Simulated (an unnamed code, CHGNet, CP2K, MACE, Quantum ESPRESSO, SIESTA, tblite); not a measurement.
**Random zinc-blende (B, In, Al)As solid solution (64 atoms) under volume change, by several methods**

Aim: pressure against volume for random zinc-blende (B, In, Al)As solid solution (64 atoms), with plane waves as the reference.

The results are calculated values.

### 1. Set-up

The cell holds 64 atoms (11 Al, 32 As, 10 B and 11 In), with edges of 11.00, 11.00 and 11.00 Å. Recipe: zinc-blende lattice (a = 5.499 Å, the mean of the end members), 2 x 2 x 2 cells, metal sites filled at random with 10 B, 11 In, 11 Al; every coordinate displaced by a Gaussian of 0.02 Å. Then the atoms were relaxed with MACE MP-0b3 medium in the fixed cell.

Bonds by pair of elements; cutoffs follow the first minimum of g(r), held within bounds set by covalent radii, and pairs that aren't listed don't count as bonded (cutoffs were set anew for this text, so counts can differ from the run's own analysis):

```tsv
pair A-B	cutoff (Å)	bonds	mean length (Å)	spread (Å)	shortest (Å)	B about A	A about B
As-Al	2.93	44	2.46	0.05	2.37	1.38	4
As-In	3.08	44	2.61	0.033	2.55	1.38	4
As-B	2.48	40	2.11	0.037	2.06	1.25	4
```

### 2. The reference input

Quantum ESPRESSO 7.5: Kohn-Sham DFT, PBE, SSSP efficiency 1.3.0 pseudopotentials, plane waves. Its input, pw.in, for the unchanged cell:

```
&control
  calculation = 'scf'
  pseudo_dir = './pseudo'
  outdir = './tmp'
  disk_io = 'none'
  tprnfor = .true.
  tstress = .true.
/
&system
  ibrav = 0
  nat = 64
  ntyp = 4
  ecutwfc = 50
  ecutrho = 400
  nosym = .true.
  occupations = 'smearing'
  smearing = 'fd'
  degauss = 0.003675
/
&electrons
  conv_thr = 3.2e-07
  electron_maxstep = 100
  mixing_beta = 0.2
  mixing_mode = 'local-TF'
  diagonalization = 'david'
/
ATOMIC_SPECIES
Al 26.982 Al.upf
As 74.922 As.upf
B 10.810 B.upf
In 114.818 In.upf
CELL_PARAMETERS angstrom
10.99800 0.00000 0.00000
0.00000 10.99800 0.00000
0.00000 0.00000 10.99800
ATOMIC_POSITIONS crystal
Al 0.00153 0.00743 0.99724
As 0.11028 0.12012 0.16068
B 0.99624 0.24040 0.25818
As 0.08690 0.35992 0.38132
[... 58 atom lines left out ...]
In 0.76419 0.75276 0.50010
As 0.91838 0.89831 0.61003
K_POINTS gamma
```

```console
$ OMP_NUM_THREADS=1 mpirun -np 4 pw.x -in pw.in > output.txt
```

Wall time 2.3 min (4 MPI ranks of Intel Xeon Platinum 8375C at 2.90GHz (Ice Lake), shared host); peak memory 2.9 GiB; 9.2 min of CPU time.

It converged with an r.m.s. force component of 0.32 eV/Å and a pressure of 4.2 GPa.

### 3. The levels

Every level solves the same cells as single points. CPU time is summed over a level's finished runs, on a host shared with the other runs, so it is rough; the force column is the median over cells of the r.m.s. difference of force components from the reference.

| level | basis or training data | k-points | runs finished | CPU time | peak memory (GiB) | force difference (meV/Å) |
| --- | --- | --- | --- | --- | --- | --- |
| QE, PBE | plane waves, SSSP efficiency, 50/400 Ry | Γ | 3 of 3 | 27 min | 2.9 | reference |
| CP2K double zeta, PBE | DZVP-UZH, GTH-PBE potentials, 800 Ry | Γ | 3 of 3 | - | - | 14 |
| SIESTA DZP, PBE | DZP orbitals, shift 0.01 Ry, mesh 300 Ry | Γ | 3 of 3 | - | - | 37 |
| CHGNet r2SCAN | trained on r2SCAN plane-wave data | - | 3 of 3 | - | - | 273 |
| MACE MP-0b3 medium | trained on PBE(+U) plane-wave data | - | 3 of 3 | - | - | 319 |

Runs without a converged result: tblite GFN1-xTB, 3 single points (refused). A level enters a table below only where it finished every cell that the table needs.

The reference's own r.m.s. force component runs from 312 to 333 meV/Å over these cells. MACE MP-0b3 medium relaxed the atoms, so in the cells that it relaxed its own forces are small, and its entry isn't an independent test there.

### 4. Pressure against volume

The cell is scaled evenly, and at each volume MACE MP-0b3 medium relaxes the atoms again before the single points. The unchanged volume is 20.786 Å³ an atom. Pressures in GPa:

```tsv
level	-3 %	0	+3 %
QE, PBE	7.09	4.18	1.69
CP2K double zeta, PBE	7.52	4.60	2.09
SIESTA DZP, PBE	7.40	4.48	1.99
CHGNet r2SCAN	3.97	1.59	-0.36
MACE MP-0b3 medium	8.17	5.14	2.52
```

Energy less that of the unchanged cell at the same level, in meV an atom:

```tsv
level	-3 %	+3 %
QE, PBE	23.46	-12.03
CP2K double zeta, PBE	25.03	-13.55
SIESTA DZP, PBE	24.59	-13.06
CHGNet r2SCAN	10.86	-2.60
MACE MP-0b3 medium	25.75	-14.82
```

### 5. Moduli

From the three volumes nearest the unchanged one: B from the slope of pressure against ln V and from the curvature of the energy, the pressure that the slope of the energy implies, and the volume change at which the printed pressure crosses zero (a dash if it doesn't within the range).

```tsv
level	B from pressures (GPa)	B from energies (GPa)	printed pressure (GPa)	pressure from energies (GPa)	zero pressure at (%)
QE, PBE	89.9	97.9	4.18	4.56	-
CP2K double zeta, PBE	90.4	98.3	4.60	4.96	-
SIESTA DZP, PBE	90.1	98.8	4.48	4.84	-
CHGNet r2SCAN	72.2	70.8	1.59	1.73	+2.4
MACE MP-0b3 medium	94.1	93.6	5.14	5.21	-
```

As a check by hand on the reference: from -3 to +3 % the pressure falls by 5.39 GPa while ln V grows by 0.0600, a ratio of 89.9 GPa.

Gap between the highest filled and the lowest empty level on the runs' k-points, in eV:

```tsv
level	-3 %	0	+3 %
QE, PBE	0.38	0.37	0.34
CP2K double zeta, PBE	0.38	0.37	0.33
SIESTA DZP, PBE	0.56	0.54	0.48
```

### 6. Findings

The plane-wave reference (PBE) gives a bulk modulus of 89.9 GPa from its pressures, at a volume where its pressure is 4.18 GPa, and the pressure stays positive over the whole range. Other programs at PBE: CP2K double zeta, PBE 90.4 GPa (+1 %) and SIESTA DZP, PBE 90.1 GPa (+0 %); their pressures lie +0.30 to +0.42 GPa from the reference's. Learned potentials: CHGNet r2SCAN 72.2 GPa (-20 %) and MACE MP-0b3 medium 94.1 GPa (+5 %); their pressures lie -2.59 to +0.97 GPa from the reference's.

The moduli are read at one volume but at unlike pressures, and a cell under tension is as a rule softer than one under compression. Moduli from the energies run from 71 to 99 GPa, within 10 % of those from pressures. The reference's gap falls as the cell grows, from 0.38 eV at -3 % to 0.34 eV at +3 %.

Caveats: The atoms follow MACE MP-0b3 medium, not each level's own minimum, so these moduli only approach relaxed ones and hang on that choice. Three points at finite strain give rough moduli, at the given volume rather than at zero pressure. Pressures at a fixed plane-wave cutoff or in a small atom-centred basis hold some basis error. The reference samples only Γ, in a cell whose shortest periodic width is 11 Å. The reference isn't exact: its cutoffs and mesh weren't converged further here. SIESTA's automatically made basis is far from complete, and its potentials were converted by us (checked for H, C, O, Si, Ge and Ca alone). The learned potentials mimic data converged in k, so the sampling error of the reference's coarse mesh counts against them here, while programs on the same mesh share it. Spin–orbit coupling is left out. Where levels are smeared, the DFT runs use Fermi–Dirac occupations at 580 K (0.05 eV), and energies are free energies.

[Logs are printed without paths, hosts, clocks, repeated set-up lines and the standing remarks that a program may print on its own settings, such as how far it seeks lower states.]

[Hosts, paths, dates, database ids (printed as entryN), source tags and the programs' standing remarks are cut or masked in the printed files.]
